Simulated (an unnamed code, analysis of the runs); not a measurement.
# Scatterers in a linear Ag chain, part 4 of 5

Which defect blocks the current most, and in which spin?

unnamed code; DFT LDA, plane waves, PAW; relaxation of a chain's period (the session's first sound run).

So far, transmission at the energy nearest the Fermi level, one spin: step 4 (the open system, 12 atoms, defect one atom moved sideways …) 0.999; step 7 (14 atoms, defect SS set into the chain) 0.466.

**9. Relaxation of the scattering region, 12 atoms, defect one Ag replaced by S**

This step: DFT LDA, plane waves, PAW; relaxation of a junction in a chain, ends held (unnamed code).

System of this step: linear Ag chain, one Ag replaced by S. The cell holds 12 atoms: 11 Ag and 1 S. Its edges and angles: a = 7.500 Å, b = 7.500 Å, c = 29.808 Å, α = 90.0°, β = 90.0°, γ = 90.0°. Regions: held atoms, 7 atoms (7 Ag); free atoms, 5 atoms (4 Ag and 1 S). Vacuum lies along a and b. The structure's axis is c.

5 atoms at the defect are free to relax, while 7 stay where the perfect chain has them, so that the ends still repeat as a lead.

Contents of input.yaml:

```yaml
crystal:
  lattice:
    - [7.5, 0.0, 0.0]
    - [0.0, 7.5, 0.0]
    - [0.0, 0.0, 29.8084161281]
  atoms:
    - { symbol: Ag, position: [0.5, 0.5, 0.0] }
    - { symbol: Ag, position: [0.5, 0.5, 0.085346188] }
    - { symbol: Ag, position: [0.5, 0.5, 0.170692375] }
    - { symbol: Ag, position: [0.5, 0.5, 0.256038563] }
    - { symbol: Ag, position: [0.5, 0.5, 0.341384751] }
    - { symbol: Ag, position: [0.5, 0.5, 0.426730938] }
    - { symbol: S, position: [0.5, 0.5, 0.5] }
    - { symbol: Ag, position: [0.5, 0.5, 0.573269062] }
    - { symbol: Ag, position: [0.5, 0.5, 0.658615249] }
    - { symbol: Ag, position: [0.5, 0.5, 0.743961437] }
    - { symbol: Ag, position: [0.5, 0.5, 0.829307625] }
    - { symbol: Ag, position: [0.5, 0.5, 0.914653812] }
kpoints:
  mp_grid: { grid: [1, 1, 3] }
scf:
  occupations: { method: fermi_dirac, width: 0.05 }
hamiltonian:
  xc: lda
relax:
  constraints: [{ sites: [0, 1, 2, 3, 9, 10, 11] }]
  f_tol: 0.03
  max_steps: 40
```

Started as:

```sh
> dft run input.yaml --threads 4 --pin off --max-ram 8192MiB --backend cpu --events-out ev --progress --plain --runs-dir out
```

Numbers of over 12 decimals in the logs are rounded to 6 here.

What it wrote:

```text
[...]
Crystal: 12 atoms, lattice volume = 1676.723 Å³
Basis set: ecut = 420 eV, 32819 PW (Γ)
Bands: 129, of which v1, the nominal top of the filled ones, is band 108 counted from 1 (107 counted from 0)
Symmetry: 16 space group operations
[...]
k-points: 2 of 3
[...]
SCF iter   1: F=—  HF=-82886.179070 eV  |F-HF|=—  |Δ(HF+E_count)|=         —  Δρ=4.56e-3  dr2=5.31e0  ethr=1.77e-3  ⟨swp⟩=7.5  Hψ=1122  notcnv=0  defer=2
[...]
SCF iter  11: F=-82886.000129 eV  HF=-82886.000136 eV  |F-HF|=7.04e-6  |Δ(HF+E_count)|=   3.90e-6  Δρ=2.07e-5  dr2=1.15e-5  ethr=1.05e-8  ⟨swp⟩=4.0  Hψ=817  notcnv=0
smearing: bands 106 to 107 share 3.201 electrons (they would hold 3.000 with every lower band full and every higher one empty; bands counted from 0; each is filled to between 0.8002 and 0.8003 of a full level; at each k-point the levels lie within 4.3e-10 eV, against a smearing width of 0.0500 eV). The entropy term TS of this state is 0.1323 eV
SCF 1 converged in 11 iterations: F = -82886.000129 eV  dr2 = 1.15e-5
[...]
relax step   1: F+E_penalty+E_count = -82886.00012860 eV  Δ(F+E_penalty+E_count) = +0.000e0 eV  max|allowed force component| = 5.949e-1 eV/Å  Δτ_max = 0.0000 Å  (11 SCF iters, dr2 threshold 2.25e-5 eV, accepted)
[...]
SCF iter   8: F=-82886.024394 eV  HF=-82886.024398 eV  |F-HF|=3.81e-6  |Δ(HF+E_count)|=   8.20e-6  Δρ=1.05e-5  dr2=4.60e-6  ethr=1.03e-8  ⟨swp⟩=2.0  Hψ=846  notcnv=0
[...]
SCF 2 converged in 8 iterations: F = -82886.024394 eV  dr2 = 4.60e-6
relax step   2: F+E_penalty+E_count = -82886.02439383 eV  Δ(F+E_penalty+E_count) = -2.427e-2 eV  max|allowed force component| = 1.778e-1 eV/Å  Δτ_max = 0.0304 Å  (8 SCF iters, dr2 threshold 2.21e-5 eV, accepted)
SCF iter   1: F=—  HF=-82886.027867 eV  |F-HF|=—  |Δ(HF+E_count)|=         —  Δρ=2.00e-4  dr2=9.58e-4  ethr=3.16e-6  ⟨swp⟩=3.0  Hψ=564  notcnv=0  defer=22
[...]
SCF iter   8: F=-82886.026405 eV  HF=-82886.026406 eV  |F-HF|=2.03e-7  |Δ(HF+E_count)|=   9.72e-8  Δρ=3.51e-6  dr2=2.85e-7  ethr=9.19e-10  ⟨swp⟩=4.0  Hψ=826  notcnv=0
[...]
SCF 3 converged in 8 iterations: F = -82886.026405 eV  dr2 = 2.85e-7
relax step   3: F+E_penalty+E_count = -82886.02640543 eV  Δ(F+E_penalty+E_count) = -2.012e-3 eV  max|allowed force component| = 7.084e-3 eV/Å  Δτ_max = 0.0114 Å  (8 SCF iters, dr2 threshold 1.98e-6 eV, accepted)
[...]
SCF iter   3: F=-82886.026406 eV  HF=-82886.026406 eV  |F-HF|=2.91e-8  |Δ(HF+E_count)|=   1.72e-7  Δρ=7.83e-7  dr2=3.89e-8  ethr=4.65e-11  ⟨swp⟩=3.0  Hψ=884  notcnv=0
[...]
SCF 4 converged in 3 iterations: F = -82886.026406 eV  dr2 = 3.89e-8
relax step   4: F+E_penalty+E_count = -82886.02640558 eV  Δ(F+E_penalty+E_count) = -1.543e-7 eV  max|allowed force component| = 7.129e-3 eV/Å  Δτ_max = 0.0000 Å  (3 SCF iters, accepted)
SCF converged after 3 iterations
Free energy (F): -82886.026406 eV
[...]
Internal energy: -82885.894194 eV  (E = F + TS)
E sigma→0 (E₀):  -82885.960300 eV
Entropy (-TS):   -0.132211 eV (-11.018 meV/atom)
Fermi energy:    -3.125490 eV
[...]
--- Forces (eV/Å), atoms counted from 1 ---
  atom   1  Ag     0.00000000    -0.00000000     0.00000000
  atom   2  Ag     0.00000000     0.00000000     0.00784721
  atom   3  Ag     0.00000000     0.00000000    -0.02039939
  atom   4  Ag     0.00000000     0.00000000    -0.12184050
  atom   5  Ag     0.00000000     0.00000000    -0.00712901
  atom   6  Ag     0.00000000     0.00000000    -0.00273066
  atom   7  S      0.00000000     0.00000000     0.00000000
  atom   8  Ag     0.00000000     0.00000000     0.00273066
  atom   9  Ag     0.00000000     0.00000000     0.00712901
  atom  10  Ag     0.00000000     0.00000000     0.12184050
  atom  11  Ag     0.00000000     0.00000000     0.02039939
  atom  12  Ag     0.00000000     0.00000000    -0.00784721
  max |Σ_I F_I| component: 1.73e-18 eV/Å
--- Relaxed structure (4 steps of the walk, 4 accepted, 0 SCFs on fresh bases) ---
  F+E_penalty+E_count = -82886.02640558 eV   max|allowed force component| = 7.129e-3 eV/Å
  atoms:
    - { symbol: Ag, position: [0.5, 0.5, 0.0] }
    - { symbol: Ag, position: [0.5, 0.5, 0.085346188] }
    - { symbol: Ag, position: [0.5, 0.5, 0.170692375] }
    - { symbol: Ag, position: [0.5, 0.5, 0.256038563] }
    - { symbol: Ag, position: [0.5, 0.5, 0.340545] }
    - { symbol: Ag, position: [0.5, 0.5, 0.425327] }
    - { symbol: S, position: [0.5, 0.5, 0.5] }
    - { symbol: Ag, position: [0.5, 0.5, 0.574673] }
    - { symbol: Ag, position: [0.5, 0.5, 0.659455] }
    - { symbol: Ag, position: [0.5, 0.5, 0.743961437] }
    - { symbol: Ag, position: [0.5, 0.5, 0.829307625] }
    - { symbol: Ag, position: [0.5, 0.5, 0.914653812] }
```

Run time: 26 s. Hardware: 4 threads of Arm Neoverse V1, shared host; peak memory 2 GiB.

This run has no spin polarisation although its electron count is odd.

Step by step:

```
step  energy less that of the first step (eV)  largest force component (eV/Å)
   1                                   0.0000                          0.5949
   2                                  -0.0243                          0.1778
   3                                  -0.0263                          0.0071
   4                                  -0.0263                          0.0071
```

The run keeps the 16 symmetry operations that it works with, so distortions that break them were not tested.

The atoms that moved most (Å):

```
atom     dx     dy      dz  length
 Ag6  0.000  0.000  -0.042   0.042
 Ag8  0.000  0.000   0.042   0.042
 Ag9  0.000  0.000   0.025   0.025
 Ag5  0.000  0.000  -0.025   0.025
```

Numbers from this step:

| Property | Result |
| --- | --- |
| energy at zero smearing | -82885.9603 eV |

The largest force component on a free atom ends at 0.007 eV/Å, under the limit of 0.03. S ends nearest to Ag at 2.23 Å and Ag at 2.23 Å.

**10. Transmission, 12 atoms, defect one Ag replaced by S**

This step: DFT LDA, plane waves, PAW; transmission of a junction in a chain (unnamed code).

The transmission is computed for this geometry in the same way.

Contents of input.yaml:

```yaml
crystal:
  lattice:
    - [7.5, 0.0, 0.0]
    - [0.0, 7.5, 0.0]
    - [0.0, 0.0, 29.8084161281]
  atoms:
    - { symbol: Ag, position: [0.5, 0.5, 0.0] }
    - { symbol: Ag, position: [0.5, 0.5, 0.085346188] }
    - { symbol: Ag, position: [0.5, 0.5, 0.170692375] }
    - { symbol: Ag, position: [0.5, 0.5, 0.256038563] }
    - { symbol: Ag, position: [0.5, 0.5, 0.3405449387] }
    - { symbol: Ag, position: [0.5, 0.5, 0.4253265894] }
    - { symbol: S, position: [0.5, 0.5, 0.5] }
    - { symbol: Ag, position: [0.5, 0.5, 0.5746734106] }
    - { symbol: Ag, position: [0.5, 0.5, 0.6594550613] }
    - { symbol: Ag, position: [0.5, 0.5, 0.743961437] }
    - { symbol: Ag, position: [0.5, 0.5, 0.829307625] }
    - { symbol: Ag, position: [0.5, 0.5, 0.914653812] }
kpoints:
  mp_grid: { grid: [1, 1, 5] }
scf:
  occupations: { method: fermi_dirac, width: 0.05 }
hamiltonian:
  xc: lda
output:
  transmission:
    e_range: [-2, 2]
    de: 0.035
    kmesh: [1, 1]
    reduced_basis: true
    leads: [[11, 0]]
  dos: { projected: true, e_range: [-4, 3] }
  write_potential: true
  write_density: true
  volumetric_format: npy
```

What it wrote:

```text
[...]
Crystal: 12 atoms, lattice volume = 1676.723 Å³
Basis set: ecut = 420 eV, 32819 PW (Γ)
Bands: 129, of which v1, the nominal top of the filled ones, is band 108 counted from 1 (107 counted from 0)
Symmetry: 16 space group operations
[...]
k-points: 3 of 5
[...]
SCF iter   1: F=—  HF=-82886.167897 eV  |F-HF|=—  |Δ(HF+E_count)|=         —  Δρ=4.04e-3  dr2=3.87e0  ethr=1.77e-3  ⟨swp⟩=7.7  Hψ=1693  notcnv=0  defer=4
[...]
SCF iter  14: F=-82886.026041 eV  HF=-82886.026041 eV  |F-HF|=3.26e-8  |Δ(HF+E_count)|=   7.26e-9  Δρ=1.36e-6  dr2=6.19e-8  ethr=4.65e-11  ⟨swp⟩=13.7  Hψ=1410  notcnv=0
SCF 1 converged in 14 iterations: F = -82886.026041 eV  dr2 = 6.19e-8
[...]
transmission: 38 of 228 steps passed
transmission: 76 of 228 steps passed
[...]
transmission: 228 of 228 steps passed
[...]
SCF converged after 14 iterations
Free energy (F): -82886.026041 eV
[...]
Internal energy: -82885.894758 eV  (E = F + TS)
E sigma→0 (E₀):  -82885.960400 eV
Entropy (-TS):   -0.131283 eV (-10.940 meV/atom)
Fermi energy:    -3.120057 eV
[...]
--- Band table (eV) ---
  k-point 0: bands = [... 104 lower, -3.5670, -3.3420, -3.1892, -3.1892, -2.6854, -2.2829, -1.1782, -0.5794, ... 17 higher]
  k-point 1: bands = [... 104 lower, -3.6124, -3.2833, -3.1892, -3.1892, -2.7667, -2.1882, -1.2925, -0.4605, ... 17 higher]
  k-point 2: bands = [... 104 lower, -3.6774, -3.1892, -3.1892, -3.1845, -2.8909, -2.0388, -1.4660, -0.2815, ... 17 higher]
--- Transmission ---
  basis      : 497 plane waves across, 38 finite elements along
  points     : 1, standing for a mesh of 1 x 1
[...]
filled         : 50.5 meV under the level at which it is neutral
    channels       : 1.000000e0 a spin
[...]
junction   : crystal 0 to crystal 0, 0.57 to 27.84 Å
    transmission   : 4.485093e-1 a spin
[...]
conductance    : 6.1461e13 S/m² at 300 K (6.1443e13 on every other energy)
[...]
resistance     : 9.0107e-3 Ω µm² beyond half of each lead's own
```

Run time: 52 s. Hardware: 4 threads; peak memory 2.8 GiB.

This step gave:

- energy at zero smearing: -82885.9604 eV
- transmission at the energy nearest the Fermi level, one spin: 0.4485
- step of the lead's Hamiltonian: 76.7 meV
- conductance of the junction: 0.4462 G₀

Transmission, one spin against energy, zero at the Fermi level:

| energy (eV) | transmission, one spin |
| --- | --- |
| -2.00 | 0.770 |
| -1.90 | 0.696 |
| -1.79 | 0.572 |
| -1.69 | 0.397 |
| -1.58 | 0.185 |
| -1.48 | 0.0264 |
| -1.37 | 0 |
| -1.23 | 0 |
| -1.12 | 0 |
| -1.09 | 0.551 |
| -1.02 | 0.377 |
| -0.92 | 0.372 |
| -0.81 | 0.381 |
| -0.70 | 0.334 |
| -0.60 | 0.293 |
| -0.49 | 0.286 |
| -0.39 | 0.312 |
| -0.28 | 0.358 |
| -0.18 | 0.407 |
| -0.07 | 0.440 |
| -0.01 | 0.449 |
| 0.07 | 0.446 |
| 0.17 | 0.425 |
| 0.28 | 0.396 |
| 0.38 | 0.366 |
| 0.48 | 0.341 |
| 0.59 | 0.322 |
| 0.69 | 0.309 |
| 0.80 | 0.301 |
| 0.91 | 0.297 |
| 1.01 | 0.296 |
| 1.11 | 0.296 |
| 1.22 | 0.298 |
| 1.36 | 0.300 |
| 1.47 | 0.301 |
| 1.57 | 0.302 |
| 1.68 | 0.301 |
| 1.78 | 0.300 |
| 1.89 | 0.297 |
| 1.99 | 0.294 |

Open channels of the lead, one spin against energy, zero at the Fermi level:

```
energy (eV)  open channels of the lead, one spin
      -2.00                                    3
      -1.90                                    3
      -1.79                                    3
      -1.69                                    3
      -1.58                                    1
      -1.48                                    1
      -1.37                                    0
      -1.23                                    0
      -1.12                                    0
      -1.02                                    1
      -0.92                                    1
      -0.81                                    1
      -0.70                                    1
      -0.60                                    1
      -0.49                                    1
      -0.39                                    1
      -0.28                                    1
      -0.18                                    1
      -0.07                                    1
      -0.01                                    1
       0.07                                    1
       0.17                                    1
       0.28                                    1
       0.38                                    1
       0.48                                    1
       0.59                                    1
       0.69                                    1
       0.80                                    1
       0.91                                    1
       1.01                                    1
       1.11                                    1
       1.22                                    1
       1.36                                    1
       1.47                                    1
       1.57                                    1
       1.68                                    1
       1.78                                    1
       1.89                                    1
       1.99                                    1
```

Projected DOS an atom over height of the atomic layer and energy from the Fermi level. Layers: Ag Ag Ag Ag Ag Ag S Ag Ag Ag Ag Ag (hydrogen named only where alone); broadened by a Gaussian of 0.15 eV, since few k-points sample the long cell.

Ten even steps from '_' (0.0 states/eV) to '@' (11.0 states/eV), each cell a mean:
```
________________________
________________________
________________________
________________________
________________________
____________--__________
____________**__________
____________..__________
________..______..______
..____....______....____
..__..____..__..____..__
....__________________..
::::::::..______..::::::
::..::::::______::::::..
==::--::++______++::--::
##++%%--@@..__..@@--%%++
**##**##==++__++==##**##
::==::++::%%__%%::++::==
..::..::__--__--__::..::
......::__::__::__::....
::::::::..--__--..::::::
......::::==__==::::....
```
Columns: height of the atomic layer (Å) from 0 to 27.3 (not evenly spaced); rows upwards: energy from the Fermi level (eV) from -3.98 to 1.47.

The conductance is 0.446 G₀, with 1 channel a spin open in the lead. The lead's Hamiltonian steps by 76.7 meV, which the program calls too much for a lead.

**11. Landauer integrals, 12 atoms (run 2)**

This step: Landauer integrals over the computed T(E), interpolated linearly between its energies (analysis of the runs above).

This step gave:

```
conductance at 300 K, interpolated from T(E) : 0.4460 G₀
thermopower at 300 K                         : -0.4813 μV/K
Lorenz number over L0                        : 0.9827
```

T(E) held rigid; rough near sharp steps of T(E). Conductance at 300 K against shift of the leads' level:

shift of the leads' level (eV), conductance at 300 K (G₀) and a bar:
```
    -1.65      0.329 ######################
    -1.50      0.065 ####
    -1.35      0.001 
    -1.15      0.086 ######
    -1.00      0.379 ##########################
    -0.85      0.379 ##########################
    -0.65      0.312 #####################
    -0.50      0.289 ####################
    -0.35      0.329 ######################
    -0.20      0.397 ###########################
    -0.05      0.442 ##############################
     0.10      0.439 ##############################
     0.25      0.403 ###########################
     0.40      0.362 #########################
     0.55      0.329 ######################
     0.70      0.309 #####################
     0.90      0.297 ####################
     1.05      0.296 ####################
     1.20      0.297 ####################
     1.35      0.300 ####################
     1.50      0.302 ####################
     1.65      0.301 ####################
```

T(E) held rigid; rough near sharp steps of T(E). Thermopower at 300 K against shift of the leads' level:

```
shift of the leads' level (eV)  thermopower at 300 K (μV/K)
                         -1.65                         41.9
                         -1.55                         89.3
                         -1.45                          175
                         -1.25                         -524
                         -1.15                         -217
                         -1.05                        -14.6
                         -0.95                       0.0718
                         -0.80                         4.82
                         -0.70                         9.55
                         -0.60                         5.59
                         -0.50                        -1.97
                         -0.35                        -9.02
                         -0.25                        -8.93
                         -0.15                        -6.15
                         -0.05                        -2.34
                          0.10                         2.61
                          0.20                         4.54
                          0.30                         5.31
                          0.40                         5.15
                          0.55                         3.91
                          0.65                         2.86
                          0.75                         1.85
                          0.85                        0.993
                          1.00                       0.0976
                          1.10                       -0.239
                          1.20                       -0.394
                          1.30                       -0.402
                          1.45                       -0.221
                          1.55                      -0.0267
                          1.65                        0.191
```

The two levels move by half the bias each and T(E) is held rigid. The current from the zero-bias T(E) by bias:

| bias (V) | current from the zero-bias T(E) (μA) |
| --- | --- |
| 0.000 | 0 |
| 0.100 | 3.45 |
| 0.200 | 6.85 |
| 0.300 | 10.2 |
| 0.400 | 13.4 |
| 0.500 | 16.5 |
| 0.600 | 19.4 |
| 0.700 | 22.2 |
| 0.800 | 24.9 |
| 0.900 | 27.4 |
| 1.000 | 29.9 |
| 1.100 | 32.3 |
| 1.200 | 34.7 |
| 1.300 | 37.1 |
| 1.400 | 39.6 |
| 1.500 | 42.1 |
| 1.600 | 44.7 |
| 1.700 | 47.3 |
| 1.800 | 49.9 |
| 1.900 | 52.5 |
| 2.000 | 55.1 |

The thermopower is -0.481 μV/K. The Lorenz ratio is 0.98, where the Wiedemann-Franz law gives 1. Moving the level by up to 0.1 eV either way gives -4.3 to 2.6 μV/K.

(Part 4 of 5 ends here.)

[Logs are printed without paths, hosts, clocks, repeated set-up lines and the standing remarks that a program may print on its own settings, such as how far it seeks lower states.]

[Hosts, paths, dates, database ids (printed as entryN), source tags and the programs' standing remarks are cut or masked in the printed files.]
